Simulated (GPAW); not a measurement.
# Sc2CCl2 MXene monolayer: work function by functional and basis, part 2 of 3

Aim: the work function of both faces of Sc2CCl2 MXene monolayer, and its spread over functionals and bases. Where a layer proves gapped, the work function hangs on where the smearing puts the Fermi level, and the band edges take its place.

GPAW 26.7.0; GPAW, PAW setups; layer in a repeated cell with vacuum, relaxation of atoms and in-plane cell (the session's first sound run).

So far, upper work function (eV): step 3 (the slab's potential, PBE, GPAW) 5.52; step 4 (RPBE) 5.41.

### Step 5. OptPBE vdW: xc = "optPBE-vdW"

Level of this step: GPAW, PAW setups; slab in vacuum (GPAW).

The same geometry under optPBE-vdW, to see how far the functional moves the levels against the vacuum (the van der Waals functionals take revPBE setups).

Contents of run.py:

```python
import json
import numpy as np
from ase import Atoms
from gpaw import GPAW, PW

slab = Atoms(
    ['Cl', 'Sc', 'C', 'Sc', 'Cl'],
    positions=[
        [-0.00000, 1.98702, 9.00000],
        [1.72081, 0.99351, 10.67011],
        [0.00000, 0.00000, 11.90014],
        [-0.00000, 1.98702, 13.13018],
        [1.72081, 0.99351, 14.80029]],
    cell=[[3.44162, -0.0, 0.0], [-1.72081, 2.98053, 0.0], [0.0, 0.0, 23.8003]],
    pbc=[True, True, False])

slab.calc = GPAW(mode=PW(500), xc='optPBE-vdW', kpts={'size': (12, 12, 1), 'gamma': True},
                 occupations={'name': 'fermi-dirac', 'width': 0.05}, nbands='160%',
                 convergence={'density': 1e-05}, maxiter=200,
                 poissonsolver={'dipolelayer': 'xy'},
                 symmetry={'tolerance': 1e-3}, txt='slab.txt')
result = {}
energy = slab.get_potential_energy()
fermi = slab.calc.get_fermi_level()
v = slab.calc.get_electrostatic_potential().mean((0, 1)) - fermi
n = slab.calc.get_pseudo_density().mean((0, 1))
L = slab.cell[2, 2]
z = np.arange(len(v)) * L / len(v)
low, high = slab.positions[:, 2].min(), slab.positions[:, 2].max()
below, above = np.interp([low - 6.8, high + 6.8], z, v)
slopes = [np.interp(x, z, np.gradient(v, z)) for x in (low - 6.8, high + 6.8)]
eps = np.array([[slab.calc.get_eigenvalues(k, s) for k in range(len(slab.calc.get_ibz_k_points()))]
                for s in range(slab.calc.get_number_of_spins())]) - fermi
top, bottom = eps[eps < 0].max(), eps[eps > 0].min()
dipole = slab.get_dipole_moment()[2]
print(f'energy {energy:.4f} eV, Fermi level {fermi:.4f} eV, dipole {dipole:.5f} e A')
print(f'potential 6.8 A off the faces, from the Fermi level: lower {below:.4f} eV, upper {above:.4f} eV')
print(f'slope of the potential there: lower {slopes[0]:.5f}, upper {slopes[1]:.5f} eV/A')
print(f'nearest levels on the mesh: {top:.4f} and {bottom:.4f} eV')
print('magnetic moment', round(slab.get_magnetic_moment(), 3))
result.update(energy=energy, fermi=fermi, dipole=dipole, below=below, above=above, slopes=slopes, edges=[top, bottom],
              z=z.tolist(), v=v.tolist(), n=n.tolist(), positions=slab.positions.tolist(),
              forces=slab.get_forces(apply_constraint=False).tolist(), moments=slab.get_magnetic_moments().tolist())
json.dump(result, open('result.json', 'w'))
```

Command:

```
OMP_NUM_THREADS=1 OPENBLAS_NUM_THREADS=1 python run.py
```

The program printed:

```text
energy -57.9691 eV, Fermi level -1.6351 eV, dipole -0.00013 e A
potential 6.8 A off the faces, from the Fermi level: lower 5.7272 eV, upper 5.7302 eV
slope of the potential there: lower 0.00004, upper -0.00004 eV/A
nearest levels on the mesh: -0.4789 and 0.4749 eV
magnetic moment 0.0
```

It took 63 s on 1 thread of Intel Xeon Platinum 8559C (Emerald Rapids), shared host; peak memory 0.5 GiB.

This step gave:

```
levels nearest the Fermi level on the mesh : -0.4789, 0.4749 eV from the Fermi level
upper work function                        : 5.730 eV
lower work function                        : 5.727 eV
upper ionisation energy                    : 6.209 eV
```

The electrostatic potential energy of an electron (without an applied field's), less the Fermi level, planar mean oscillates, so the rows of the table below give means over windows of 1.62 Å about each position, cut where the curve ends. Its maxima inside the range that stand out by 2 % of the span (Å: eV): 9.8: -2.72, 11.4: -4.04, 12.4: -4.04, 14.0: -2.72. Its minima: 9.0: -15.3, 10.7: -12.8, 11.9: -8.11, 13.1: -12.8, 14.8: -15.3.

Electrostatic potential energy of an electron (without an applied field's), less the Fermi level, planar mean against z; means over each step:

z (Å), electrostatic potential energy of an electron (without an applied field's), less the Fermi level, planar mean (eV) and a bar from the least value:
```
     0.81        5.7 ##############################
     2.43        5.7 ##############################
     4.05        5.7 ##############################
     5.67        5.7 ##############################
     7.29        5.3 #############################
     8.91       -6.4 ###
    10.53       -7.9 
    12.15       -6.3 ####
    13.77       -7.4 #
    15.39       -3.1 ###########
    17.01        5.7 ##############################
    18.63        5.7 ##############################
    20.25        5.7 ##############################
    21.87        5.7 ##############################
    23.49        5.7 ##############################
```

The highest filled level lies 0.479 eV under the Fermi level, so the ionisation energy from the upper face is 5.730 + 0.479 = 6.209 eV, against 5.965 eV in the base run.

### Step 6. Self-consistent run: xc = "LDA"

The same geometry under LDA, to see how far the functional moves the levels against the vacuum.

Changes to run.py since step 5:

```diff
@@ -16,3 +16,3 @@
 
-slab.calc = GPAW(mode=PW(500), xc='optPBE-vdW', kpts={'size': (12, 12, 1), 'gamma': True},
+slab.calc = GPAW(mode=PW(500), xc='LDA', kpts={'size': (12, 12, 1), 'gamma': True},
                  occupations={'name': 'fermi-dirac', 'width': 0.05}, nbands='160%',
```

The program printed:

```text
energy -33.0923 eV, Fermi level -1.7728 eV, dipole -0.00013 e A
potential 6.8 A off the faces, from the Fermi level: lower 5.7935 eV, upper 5.7964 eV
slope of the potential there: lower 0.00004, upper -0.00004 eV/A
nearest levels on the mesh: -0.3994 and 0.3978 eV
magnetic moment 0.0
```

Elapsed: 51 s, on 1 thread; peak memory 0.29 GiB.

Numbers from this step:

* dipole along the normal: -1.32e-4 e·Å
* levels nearest the Fermi level on the mesh: -0.3994, 0.3978 eV from the Fermi level
* upper work function: 5.796 eV
* lower work function: 5.793 eV
* upper ionisation energy: 6.196 eV

Electrostatic potential energy of an electron (without an applied field's), less the Fermi level, planar mean against z:

z (Å), electrostatic potential energy of an electron (without an applied field's), less the Fermi level, planar mean (eV) and a bar from the least value:
```
      0.0        5.8 ##############################
      0.5        5.8 ##############################
      1.0        5.8 ##############################
      1.5        5.8 ##############################
      2.0        5.8 ##############################
      2.5        5.8 ##############################
      3.0        5.8 ##############################
      3.5        5.8 ##############################
      4.0        5.8 ##############################
      4.5        5.8 ##############################
      5.0        5.8 ##############################
      5.5        5.8 ##############################
      6.0        5.8 ##############################
      6.5        5.8 ##############################
      7.0        5.7 ##############################
      7.5        5.5 ##############################
      8.0        4.3 ############################
      8.5       -2.1 ###################
      9.0      -14.9 
      9.5       -4.6 ###############
     10.0       -3.6 ################
     10.5      -11.4 #####
     11.0       -8.6 #########
     11.5       -3.9 ################
     12.0       -7.3 ###########
     12.5       -4.3 ###############
     13.0      -11.6 #####
     13.5       -8.3 ##########
     14.0       -2.4 ##################
     14.5       -9.3 ########
     15.0      -11.2 #####
     15.5        1.7 ########################
     16.0        5.1 #############################
     16.5        5.7 ##############################
     17.0        5.8 ##############################
     17.5        5.8 ##############################
     18.0        5.8 ##############################
     18.5        5.8 ##############################
     19.0        5.8 ##############################
     19.5        5.8 ##############################
     20.0        5.8 ##############################
     20.5        5.8 ##############################
     21.0        5.8 ##############################
     21.5        5.8 ##############################
     22.0        5.8 ##############################
     22.5        5.8 ##############################
     23.0        5.8 ##############################
     23.5        5.8 ##############################
```

The highest filled level lies 0.399 eV under the Fermi level, so the ionisation energy from the upper face is 5.796 + 0.399 = 6.196 eV, against 5.965 eV in the base run.

### Step 7. Self-consistent run: xc = "vdW-DF2"

The same geometry under vdW-DF2, to see how far the functional moves the levels against the vacuum (the van der Waals functionals take revPBE setups).

Changes to run.py since step 6:

```diff
@@ -16,3 +16,3 @@
 
-slab.calc = GPAW(mode=PW(500), xc='LDA', kpts={'size': (12, 12, 1), 'gamma': True},
+slab.calc = GPAW(mode=PW(500), xc='vdW-DF2', kpts={'size': (12, 12, 1), 'gamma': True},
                  occupations={'name': 'fermi-dirac', 'width': 0.05}, nbands='160%',
```

The program printed:

```text
energy -173.0752 eV, Fermi level -1.7422 eV, dipole -0.00013 e A
potential 6.8 A off the faces, from the Fermi level: lower 5.8951 eV, upper 5.8981 eV
slope of the potential there: lower 0.00004, upper -0.00004 eV/A
nearest levels on the mesh: -0.5156 and 0.5109 eV
magnetic moment 0.0
```

Elapsed: 68 s, on 1 thread; peak memory 0.5 GiB.

Numbers from this step:

```yaml
dipole_along_the_normal: -1.33e-4 e·Å
levels_nearest_the_fermi_level_on_the_mesh: -0.5156, 0.5109 eV from the Fermi level
upper_work_function: 5.898 eV
lower_work_function: 5.895 eV
upper_ionisation_energy: 6.414 eV
```

The electrostatic potential energy of an electron (without an applied field's), less the Fermi level, planar mean oscillates, so the rows of the table below give means over windows of 1.62 Å about each position, cut where the curve ends. Its maxima inside the range that stand out by 2 % of the span (Å: eV): 9.8: -2.78, 11.4: -4.09, 12.4: -4.09, 14.0: -2.78. Its minima: 9.0: -15.2, 10.7: -12.9, 11.9: -8.13, 13.1: -12.9, 14.8: -15.2.

Electrostatic potential energy of an electron (without an applied field's), less the Fermi level, planar mean against z; means over each step:

z (Å), electrostatic potential energy of an electron (without an applied field's), less the Fermi level, planar mean (eV) and a bar from the least value:
```
     0.81        5.9 ##############################
     2.43        5.9 ##############################
     4.05        5.9 ##############################
     5.67        5.9 ##############################
     7.29        5.5 #############################
     8.91       -6.3 ####
    10.53       -8.0 
    12.15       -6.3 ####
    13.77       -7.5 #
    15.39       -3.0 ###########
    17.01        5.8 ##############################
    18.63        5.9 ##############################
    20.25        5.9 ##############################
    21.87        5.9 ##############################
    23.49        5.9 ##############################
```

The highest filled level lies 0.516 eV under the Fermi level, so the ionisation energy from the upper face is 5.898 + 0.516 = 6.414 eV, against 5.965 eV in the base run.

### Step 8. Self-consistent run: xc = "revPBE"

The same geometry under revPBE, to see how far the functional moves the levels against the vacuum.

Changes to run.py since step 7:

```diff
@@ -16,3 +16,3 @@
 
-slab.calc = GPAW(mode=PW(500), xc='vdW-DF2', kpts={'size': (12, 12, 1), 'gamma': True},
+slab.calc = GPAW(mode=PW(500), xc='revPBE', kpts={'size': (12, 12, 1), 'gamma': True},
                  occupations={'name': 'fermi-dirac', 'width': 0.05}, nbands='160%',
```

The program printed:

```text
energy -28.5662 eV, Fermi level -1.3744 eV, dipole -0.00013 e A
potential 6.8 A off the faces, from the Fermi level: lower 5.4038 eV, upper 5.4068 eV
slope of the potential there: lower 0.00004, upper -0.00004 eV/A
nearest levels on the mesh: -0.4647 and 0.4600 eV
magnetic moment 0.0
```

Run time: 51 s. Hardware: 1 thread; peak memory 0.29 GiB.

Numbers from this step:

```yaml
levels_nearest_the_fermi_level_on_the_mesh: -0.4647, 0.4600 eV from the Fermi level
upper_work_function: 5.407 eV
lower_work_function: 5.404 eV
upper_ionisation_energy: 5.872 eV
```

The electrostatic potential energy of an electron (without an applied field's), less the Fermi level, planar mean oscillates, so the rows of the table below give means over windows of 1.62 Å about each position, cut where the curve ends. Its maxima inside the range that stand out by 2 % of the span (Å: eV): 9.8: -2.84, 11.4: -4.15, 12.4: -4.15, 14.0: -2.84. Its minima: 9.0: -15.4, 10.7: -12.9, 11.9: -8.23, 13.1: -12.9, 14.8: -15.4.

Table of electrostatic potential energy of an electron (without an applied field's), less the Fermi level, planar mean by z; means over each step:

```
z (Å)  electrostatic potential energy of an electron (without an applied field's), less the Fermi level, planar mean (eV)
 0.81                                                                                                                5.40
 2.43                                                                                                                5.40
 4.05                                                                                                                5.40
 5.67                                                                                                                5.40
 7.29                                                                                                                5.04
 8.91                                                                                                               -6.57
10.53                                                                                                               -8.00
12.15                                                                                                               -6.37
13.77                                                                                                               -7.55
15.39                                                                                                               -3.27
17.01                                                                                                                5.34
18.63                                                                                                                5.41
20.25                                                                                                                5.41
21.87                                                                                                                5.41
23.49                                                                                                                5.41
```

The highest filled level lies 0.465 eV under the Fermi level, so the ionisation energy from the upper face is 5.407 + 0.465 = 5.872 eV, against 5.965 eV in the base run.

### Step 9. Real-space grid: mode = "fd"

A real-space grid is a second complete basis, so it checks the plane-wave result.

Changes to run.py since step 8:

```diff
@@ -3,3 +3,3 @@
 from ase import Atoms
-from gpaw import GPAW, PW
+from gpaw import GPAW
 
@@ -16,3 +16,3 @@
 
-slab.calc = GPAW(mode=PW(500), xc='revPBE', kpts={'size': (12, 12, 1), 'gamma': True},
+slab.calc = GPAW(mode='fd', h=0.18, xc='PBE', kpts={'size': (12, 12, 1), 'gamma': True},
                  occupations={'name': 'fermi-dirac', 'width': 0.05}, nbands='160%',
```

The program printed:

```text
energy -29.9412 eV, Fermi level -5.5165 eV, dipole -0.00017 e A
potential 6.8 A off the faces, from the Fermi level: lower 5.5150 eV, upper 5.5180 eV
slope of the potential there: lower -0.00000, upper 0.00000 eV/A
nearest levels on the mesh: -0.4486 and 0.4450 eV
magnetic moment 0.0
```

It took 2.6 min on 1 thread; peak memory 0.68 GiB.

Numbers from this step:

* dipole along the normal: -1.68e-4 e·Å
* levels nearest the Fermi level on the mesh: -0.4486, 0.4450 eV from the Fermi level
* upper work function: 5.518 eV
* lower work function: 5.515 eV
* upper ionisation energy: 5.967 eV

The electrostatic potential energy of an electron (without an applied field's), less the Fermi level, planar mean oscillates, so the rows of the table below give means over windows of 1.71 Å about each position, cut where the curve ends. Its maxima inside the range that stand out by 2 % of the span (Å: eV): 9.7: -2.71, 11.4: -4.06, 12.4: -4.05, 14.1: -2.71. Its minima: 9.0: -15.4, 10.6: -12.8, 11.9: -8.12, 13.2: -12.8, 14.8: -15.4.

Electrostatic potential energy of an electron (without an applied field's), less the Fermi level, planar mean against z; means over each step:

z (Å), electrostatic potential energy of an electron (without an applied field's), less the Fermi level, planar mean (eV) and a bar from the least value:
```
     0.85        5.5 ##############################
     2.56        5.5 ##############################
     4.28        5.5 ##############################
     5.98        5.5 ##############################
     7.70        3.9 ##########################
     9.41       -7.7 #
    11.12       -8.2 
    12.82       -8.2 
    14.54       -7.3 ##
    16.25        4.5 ############################
    17.96        5.5 ##############################
    19.66        5.5 ##############################
    21.38        5.5 ##############################
    23.09        5.5 ##############################
```

The highest filled level lies 0.449 eV under the Fermi level, so the ionisation energy from the upper face is 5.518 + 0.449 = 5.967 eV, against 5.965 eV in the base run.

[end of part 2 of 3]

[Logs are printed without paths, hosts, clocks, repeated set-up lines and the standing remarks that a program may print on its own settings, such as how far it seeks lower states.]

[Hosts, paths, dates, database ids (printed as entryN), source tags and the programs' standing remarks are cut or masked in the printed files.]
